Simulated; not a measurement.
## The 1T-NiSe2 bilayer (AA) under a gate

Wanted: Fermi level and gate voltage of the 1T-NiSe2 bilayer (AA) as it is charged.

Main program and level: unnamed code; plane-wave DFT, PBE-D3(BJ), built-in PAW.

This is a report of a sequence of runs, with most program output left out.

### Step 1. Starting point

The cell holds 6 atoms: 4 Se and 2 Ni. Its edges and angles: a = 3.550 Å, b = 3.550 Å, c = 46.183 Å, α = 90.0°, β = 90.0°, γ = 120.0°. Regions: layer 1: 1T-NiSe2, 3 atoms (2 Se and 1 Ni); layer 2: 1T-NiSe2, 3 atoms (2 Se and 1 Ni). Vacuum lies along c.

### Step 2. Relaxing the slab

The starting cell is a guess, so the in-plane lattice and the atoms are relaxed first, with the slab cut off from its images along the normal.

Contents of input.yaml:

```yaml
crystal:
  lattice:
    - [3.55, 0.0, 0.0]
    - [-1.775, 3.0743901834, 0.0]
    - [0.0, 0.0, 46.1829680623]
  atoms:
    - { symbol: Se, position: [0.6666666667, 0.3333333333, 0.4179029805] }
    - { symbol: Ni, position: [0.0, 0.0, 0.442170412] }
    - { symbol: Se, position: [0.3333333333, 0.6666666667, 0.4664378435] }
    - { symbol: Se, position: [0.6666666667, 0.3333333333, 0.5335621565] }
    - { symbol: Ni, position: [0.0, 0.0, 0.557829588] }
    - { symbol: Se, position: [0.3333333333, 0.6666666667, 0.5820970195] }
  periodic: [true, true, false]
kpoints:
  mp_grid: { grid: [12, 12, 1] }
hamiltonian:
  xc: pbe
  dispersion: d3bj
scf:
  occupations: { method: fermi_dirac, width: 0.05 }
  convergence: { dr2_threshold: 1.0e-09 }
relax:
  f_tol: 0.004
  max_steps: 90
  cell: {}
output:
  write_potential: true
  write_density: true
  volumetric_format: npy
```

On the command line:

```
> dft run input.yaml --threads 4 --pin off --max-ram 16384MiB --backend cpu --events-out ev --progress --plain --runs-dir out
```

Wall time 67 s (4 threads of Arm Neoverse V1, shared host); peak memory 1.3 GiB; 4.4 min of CPU time.

This run has no spin polarisation, although Ni can carry a moment.

Step by step:

```csv
step,energy less that of the first step (eV),largest force component (eV/Å),volume (Å³)
1,0.0000,1.3267,504.04
2,-0.3548,0.2203,492.69
3,-0.4187,0.1148,491.74
4,-0.4229,0.0380,495.12
5,-0.4237,0.0088,498.31
6,-0.4237,0.0015,497.70
7*,-0.4236,0.0014,497.70
```

Relaxation steps marked * repeat the geometry before them on a plane-wave basis chosen anew for their cell, so energy and pressure can jump there.

Forces are held to the 12 operations that the run works with; a distortion that breaks them can't arise in this run.

```
cell as run  before  after  change
      a (Å)   3.550  3.528  -0.6 %
      b (Å)   3.550  3.528  -0.6 %
```

The atoms that moved most (Å, along periodic axes as changes of fractional coordinates times the final cell, across vacuum about the mean position):

```csv
atom,dx,dy,dz,length
Se3,0.000,0.000,0.385,0.385
Se4,0.000,0.000,-0.385,0.385
Ni5,0.000,0.000,-0.287,0.287
Ni2,0.000,0.000,0.287,0.287
Se6,0.000,0.000,-0.151,0.151
Se1,0.000,0.000,0.151,0.151
```

The relaxed structure:

```xyz
6
Lattice="3.5276 0.0000 0.0000 -1.7638 3.0550 0.0000 0.0000 0.0000 46.1830" Properties=species:S:1:pos:R:3
Se    1.7638    1.0183   19.4511
Ni    0.0000    0.0000   20.7075
Se    0.0000    2.0366   21.9263
Se    1.7638    1.0183   24.2566
Ni    0.0000    0.0000   25.4755
Se    0.0000    2.0366   26.7319
```

Numbers from this step:

```
energy at zero smearing : -33559.3081 eV
```

The lattice constant a goes from 3.550 to 3.528 Å.

### Step 3. Gated layer, added electrons 0, start network

The slab is cut off from its images along the normal. A charged sheet stands for each gate, the layer takes the opposite charge, and a barrier ahead of the sheet keeps electrons from leaking to it. The uncharged case sets the zero; a dense mesh is needed because few carriers fill a small part of the zone.

The cell differs from the one that the last finished run ended in (c 46.183 → 44.881 Å).

Contents of input.yaml:

```yaml
crystal:
  lattice:
    - [3.5275727638, 0.0, 0.0]
    - [-1.7637863819, 3.0549676271, 0.0]
    - [0.0, 0.0, 44.8808097531]
  atoms:
    - { symbol: Se, position: [0.6666666667, 0.3333333333, 0.4188872728] }
    - { symbol: Ni, position: [0.0, 0.0, 0.4468813011] }
    - { symbol: Se, position: [0.3333333333, 0.6666666667, 0.4740391839] }
    - { symbol: Se, position: [0.6666666667, 0.3333333333, 0.5259608161] }
    - { symbol: Ni, position: [0.0, 0.0, 0.5531186989] }
    - { symbol: Se, position: [0.3333333333, 0.6666666667, 0.5811127272] }
  periodic: [true, true, false]
  symmetry: { detect: true }
kpoints:
  mp_grid: { grid: [48, 48, 1] }
  band_path:
    path: [[0, 0, 0], [0.5, 0, 0], [0.33333333, 0.33333333, 0], [0, 0, 0]]
    npoints: 16
hamiltonian:
  xc: pbe
  dispersion: d3bj
scf:
  occupations: { method: fermi_dirac, width: 0.02585 }
  convergence: { dr2_threshold: 1.0e-10 }
output:
  forces: true
  eigenvalues: true
  dos: { projected: true, e_range: [-3, 3], de: 0.01 }
  write_potential: true
  write_density: true
  volumetric_format: npy
  elf: true
external_charges:
  - { charge: 0, barrier: 10, axis: 3, height: 29.581, sigma: 0.25 }
```

Elapsed: 6.9 min, on 4 threads; peak memory 3.8 GiB.

This step gave:

```
energy at zero smearing                                                             : -33559.2999 eV
potential beyond the upper barrier and gate, less the barrier, from the Fermi level : 4.984 eV
```

Running mean over a fixed 2.5 Å (it still follows the layers) of the planar mean; beyond a gate it holds the 10 eV model barrier. The electron's electrostatic potential energy less the Fermi level by z:

```
z (Å)  electron's electrostatic potential energy less the Fermi level (eV)
    4                                                                 5.03
    5                                                                 5.03
    6                                                                 5.03
    7                                                                 5.03
    8                                                                 5.03
    9                                                                 5.03
   10                                                                 5.03
   11                                                                 5.03
   12                                                                 5.03
   13                                                                 5.03
   14                                                                 5.03
   15                                                                 5.02
   16                                                                 4.95
   17                                                                 3.73
   18                                                                0.170
   19                                                                -5.04
   20                                                                -7.22
   21                                                                -5.80
   22                                                                -2.29
   23                                                                -2.50
   24                                                                -6.25
   25                                                                -7.19
   26                                                                -4.40
   27                                                                0.647
   28                                                                 4.09
   29                                                                 7.65
   30                                                                 11.6
   31                                                                 14.8
   32                                                                 15.0
   33                                                                 15.0
   34                                                                 15.0
   35                                                                 15.0
   36                                                                 15.0
   37                                                                 15.0
   38                                                                 15.0
   39                                                                 15.0
   40                                                                 15.0
   41                                                                 15.0
```

The density of states has structure finer than the step of the table below, so its rows give means over 0.2 eV, whole bins alone (the curve runs from -3 to 2 eV). Peaks (eV: height): -2.62: 10.2, -2.16: 35.6, -1.83: 19.1, -1.63: 11.7, -1.25: 11.6, 0.92: 18.7, 1.14: 11.4.

The density of states by energy, zero at the Fermi level; means over each step:

energy (eV), density of states (states/eV a cell) and a bar:
```
     -2.8        6.2 ##########
     -2.6        7.8 ############
     -2.4        3.8 ######
     -2.2       19.1 ##############################
     -2.0        8.3 #############
     -1.8        9.2 ###############
     -1.6        7.0 ###########
     -1.4        5.8 #########
     -1.2        6.2 ##########
     -1.0        4.4 #######
     -0.8        3.1 #####
     -0.6        2.3 ####
     -0.4        2.2 ###
     -0.2        1.7 ###
      0.0        3.0 #####
      0.2        4.3 #######
      0.4        3.8 ######
      0.6        3.2 #####
      0.8        3.5 ######
      1.0        5.9 #########
      1.2        5.8 #########
      1.4        6.8 ###########
      1.6        5.0 ########
      1.8        0.0
```

Projected DOS per atom over height of the atomic layer and energy from the Fermi level. Layers: Se Ni Se Se Ni Se from below.

Values in states/eV, 22 rows by 6 columns, each cell a mean:
```
0.0 0.0 0.0 0.0 0.0 0.0
0.6 0.4 0.8 0.8 0.4 0.6
1.0 0.8 1.4 1.4 0.8 1.0
0.9 0.8 1.2 1.2 0.8 0.9
1.0 0.8 1.0 1.0 0.8 1.0
0.6 0.4 0.6 0.6 0.4 0.6
0.6 0.6 0.5 0.5 0.6 0.6
0.8 0.7 0.5 0.5 0.7 0.8
0.7 0.7 0.4 0.4 0.7 0.7
0.4 0.2 0.3 0.3 0.2 0.4
0.5 0.2 0.4 0.4 0.2 0.5
0.5 0.2 0.4 0.4 0.2 0.5
0.7 0.4 0.5 0.5 0.4 0.7
0.9 0.8 0.7 0.7 0.8 0.9
1.0 1.3 0.8 0.8 1.3 1.0
0.7 2.0 0.6 0.6 2.0 0.7
0.9 2.9 0.6 0.6 2.9 0.9
0.5 3.3 0.5 0.5 3.3 0.5
0.5 7.8 0.4 0.4 7.8 0.5
0.4 1.4 0.4 0.4 1.4 0.4
0.8 2.3 0.7 0.7 2.3 0.8
0.6 1.6 0.5 0.5 1.6 0.6
```
Columns: height of the atomic layer (Å) from 18.8 to 26.1 (not evenly spaced); rows upwards: energy from the Fermi level (eV) from -2.98 to 1.97.

The electronic bands at the labelled points (eV, zero at the Fermi level):

| point | band 47 | band 48 | band 49 | band 50 | band 51 | band 52 | band 53 | band 54 |
| --- | --- | --- | --- | --- | --- | --- | --- | --- |
| Γ | -0.39 | -0.03 | -0.03 | 0.69 | 1.30 | 1.30 | 1.66 | 1.66 |
| halfway | -1.25 | -1.24 | -0.85 | -0.30 | -0.09 | 1.01 | 1.28 | 1.64 |
| M | -2.19 | -2.02 | -2.01 | -1.27 | 0.57 | 0.90 | 1.16 | 1.68 |
| halfway | -2.01 | -1.82 | -1.64 | -1.33 | 0.31 | 0.51 | 0.96 | 1.47 |
| K | -1.80 | -1.80 | -1.56 | -1.56 | 0.02 | 0.02 | 1.28 | 1.28 |
| halfway | -1.38 | -1.31 | -1.05 | -0.45 | 0.42 | 0.62 | 0.73 | 1.63 |
| Γ | -0.39 | -0.03 | -0.03 | 0.69 | 1.30 | 1.30 | 1.66 | 1.66 |

ELF in the ca plane at fractional y = 0.000, with atoms of Ni within 0.2 Å of it. It is the smooth field of the valence electrons, not physical close to the nuclei.

Ten even steps from '0' (0.00) to '9' (0.71), each cell a mean:
```
00000000000000000001223674221000122357532210
00000000000000000123432332343101244233224431
00000000000000002467875224687422577532368875
00000000000000024799997435899634799743589998
00000000000000025899997435899634899743589999
00000000000000013689986335898523788742479987
00000000000000001245653222465311466322246653
00000000000000000012322453232100132245323210
00000000000000000001224785321000122479632110
```
Columns run along c (16.0 Å, from fractional 0.25 to 0.61 of the cell), rows up along a (3.5 Å). Atoms in or near the plane, at fractional coordinates: Ni at (0.45, 0.00), Ni at (0.55, 0.00).

Valence density in the ca plane at fractional y = 0.000, with atoms of Ni within 0.2 Å of it. It is the smooth field of the valence electrons, not physical close to the nuclei.

Ten steps, logarithmic in the rise over the least value, from '0' (0 e/Å³) to '9' (46 e/Å³), each cell a mean:
```
00000000000000000000014786200000001378620000
00000000000000000000011332100000001134210000
00000000000000000000111111110000001111111000
00000000000000000001111001111000111100011100
00000000000000000001111001111000111100011100
00000000000000000000111001111000011110111100
00000000000000000000011121100000001112110000
00000000000000000000012564100000001256410000
00000000000000000000014997200000001489730000
```
Columns run along c (16.0 Å, from fractional 0.25 to 0.61 of the cell), rows up along a (3.5 Å). Atoms in or near the plane, at fractional coordinates: Ni at (0.45, 0.00), Ni at (0.55, 0.00).

Electrostatic potential energy in the ca plane at fractional y = 0.000, with atoms of Ni within 0.2 Å of it. With pseudopotentials it is smooth inside the atoms' cores, unlike the true potential.

Ten even steps from '0' (-58 eV) to '9' (0 eV), each cell a mean:
```
99999999999999999999983001699999998400069999
99999999999999999999997435899999999743589999
99999999999999999999988888889999998888888999
99999999999999999998888999888999888899988899
99999999999999999998788999878899877899987889
99999999999999999999889999888999988899988899
99999999999999999999998767899999999876789999
99999999999999999999985103799999998610279999
99999999999999999999982000599999998300058999
```
Columns run along c (16.0 Å, from fractional 0.25 to 0.61 of the cell; values clipped at the 3rd and 97th percentile), rows up along a (3.5 Å). Atoms in or near the plane, at fractional coordinates: Ni at (0.45, 0.00), Ni at (0.55, 0.00).

There is no gap.

### Step 4. Gated layer, added electrons 1×10¹³ per cm², start atoms

input.yaml, the sections that differ from step 3:

```yaml
total_charge: -0.010777
kpoints:
  mp_grid: { grid: [48, 48, 1] }
output:
  forces: true
  eigenvalues: true
  write_potential: true
  write_density: true
  volumetric_format: npy
external_charges:
  - { charge: 0, barrier: 10, axis: 3, height: 29.581, sigma: 0.25 }
  - { charge: 0.010777, axis: 3, height: 31.081, sigma: 0.5 }
# crystal, hamiltonian, scf: as in step 3
```

Elapsed: 6.1 min, on 4 threads; peak memory 3.9 GiB; 24 min of CPU time.

This step gave:

```
energy at zero smearing                                                             : -33559.3502 eV
potential beyond the upper barrier and gate, less the barrier, from the Fermi level : 4.290 eV
```

Against the uncharged case this takes +0.69 V.

### Step 5. Gated layer, added electrons 3×10¹³ per cm², start atoms

input.yaml: that of step 4 with these lines changed.

```diff
@@ -14,3 +14,3 @@
   symmetry: { detect: true }
-total_charge: -0.010777
+total_charge: -0.03233
 kpoints:
@@ -31,2 +31,2 @@
   - { charge: 0, barrier: 10, axis: 3, height: 29.581, sigma: 0.25 }
-  - { charge: 0.010777, axis: 3, height: 31.081, sigma: 0.5 }
+  - { charge: 0.03233, axis: 3, height: 31.081, sigma: 0.5 }
```

Elapsed: 6.8 min, on 4 threads; peak memory 3.9 GiB.

Against the uncharged case this takes +2.07 V.

### Step 6. Gated layer, added electrons 6×10¹³ per cm², start atoms

input.yaml: that of step 5 with these lines changed.

```diff
@@ -14,3 +14,3 @@
   symmetry: { detect: true }
-total_charge: -0.03233
+total_charge: -0.06466
 kpoints:
@@ -31,2 +31,2 @@
   - { charge: 0, barrier: 10, axis: 3, height: 29.581, sigma: 0.25 }
-  - { charge: 0.03233, axis: 3, height: 31.081, sigma: 0.5 }
+  - { charge: 0.06466, axis: 3, height: 31.081, sigma: 0.5 }
```

Run time: 5.6 min. Hardware: 4 threads; peak memory 3.8 GiB; 22 min of CPU time.

Against the uncharged case this takes +4.09 V.

### Step 7. Gated layer, added electrons 10×10¹³ per cm², start atoms

input.yaml: that of step 6 with these lines changed.

```diff
@@ -14,3 +14,3 @@
   symmetry: { detect: true }
-total_charge: -0.06466
+total_charge: -0.107766
 kpoints:
@@ -31,2 +31,2 @@
   - { charge: 0, barrier: 10, axis: 3, height: 29.581, sigma: 0.25 }
-  - { charge: 0.06466, axis: 3, height: 31.081, sigma: 0.5 }
+  - { charge: 0.107766, axis: 3, height: 31.081, sigma: 0.5 }
```

It took 5.6 min on 4 threads; peak memory 3.9 GiB; 22 min of CPU time.

Running mean over a fixed 2.5 Å (it still follows the layers) of the planar mean; beyond a gate it holds the 10 eV model barrier. Table of electron's electrostatic potential energy less the Fermi level by z:

z (Å), electron's electrostatic potential energy less the Fermi level (eV) and a bar from the least value:
```
        4       5.04 ########################
        6       5.04 ########################
        8       5.04 ########################
       10       5.04 ########################
       12       5.04 ########################
       14       5.04 ########################
       16       4.97 #######################
       18       0.18 ##############
       20      -7.21 
       22      -2.29 #########
       24      -6.27 ##
       26      -4.50 #####
       28       2.62 ###################
       30       6.95 ###########################
       32       8.39 ##############################
       34       8.27 ##############################
       36       8.27 ##############################
       38       8.27 ##############################
       40       8.27 ##############################
```

Against the uncharged case this takes +6.71 V.

### Step 8. Gated layer, added electrons -1×10¹³ per cm², start atoms

input.yaml: that of step 7 with these lines changed.

```diff
@@ -14,3 +14,3 @@
   symmetry: { detect: true }
-total_charge: -0.107766
+total_charge: 0.010777
 kpoints:
@@ -31,2 +31,2 @@
   - { charge: 0, barrier: 10, axis: 3, height: 29.581, sigma: 0.25 }
-  - { charge: 0.107766, axis: 3, height: 31.081, sigma: 0.5 }
+  - { charge: -0.010777, axis: 3, height: 31.081, sigma: 0.5 }
```

Wall time 7.4 min (4 threads); peak memory 3.8 GiB; 29 min of CPU time.

Against the uncharged case this takes -0.70 V.

### Step 9. Gated layer, added electrons -3×10¹³ per cm², start atoms

input.yaml: that of step 8 with these lines changed.

```diff
@@ -14,3 +14,3 @@
   symmetry: { detect: true }
-total_charge: 0.010777
+total_charge: 0.03233
 kpoints:
@@ -31,2 +31,2 @@
   - { charge: 0, barrier: 10, axis: 3, height: 29.581, sigma: 0.25 }
-  - { charge: -0.010777, axis: 3, height: 31.081, sigma: 0.5 }
+  - { charge: -0.03233, axis: 3, height: 31.081, sigma: 0.5 }
```

Wall time 7.1 min (4 threads); peak memory 3.7 GiB; 28 min of CPU time.

Against the uncharged case this takes -2.10 V.

### Step 10. Gated layer, added electrons -6×10¹³ per cm²

input.yaml, the sections that differ from step 9:

```yaml
total_charge: 0.06466
kpoints:
  mp_grid: { grid: [48, 48, 1] }
  band_path:
    path: [[0, 0, 0], [0.5, 0, 0], [0.33333333, 0.33333333, 0], [0, 0, 0]]
    npoints: 16
output:
  forces: true
  eigenvalues: true
  dos: { projected: true, e_range: [-3, 3], de: 0.01 }
  write_potential: true
  write_density: true
  volumetric_format: npy
  elf: true
external_charges:
  - { charge: 0, barrier: 10, axis: 3, height: 29.581, sigma: 0.25 }
  - { charge: -0.06466, axis: 3, height: 31.081, sigma: 0.5 }
# crystal, hamiltonian, scf: as in step 9
```

Wall time 6.6 min (4 threads); peak memory 3.8 GiB.

Against the uncharged case this takes -4.23 V.

(Continued in part 2 of 2.)

[Logs are printed without paths, hosts, clocks, repeated set-up lines and the standing remarks that a program may print on its own settings, such as how far it seeks lower states.]

[Hosts, paths, dates, database ids (printed as entryN), source tags and the programs' standing remarks are cut or masked in the printed files.]

[Maps of the electrostatic potential energy from the program leave out the sawtooth potential of an applied field or a dipole correction, so their vacuum need not be flat; planar profiles and work functions include it.]

[The density of states shown here was stored with 400 of the rows of the run's finer table, so its peaks can read low, often by over a quarter, or be missed, and its means over a window can be off by a tenth or more.]
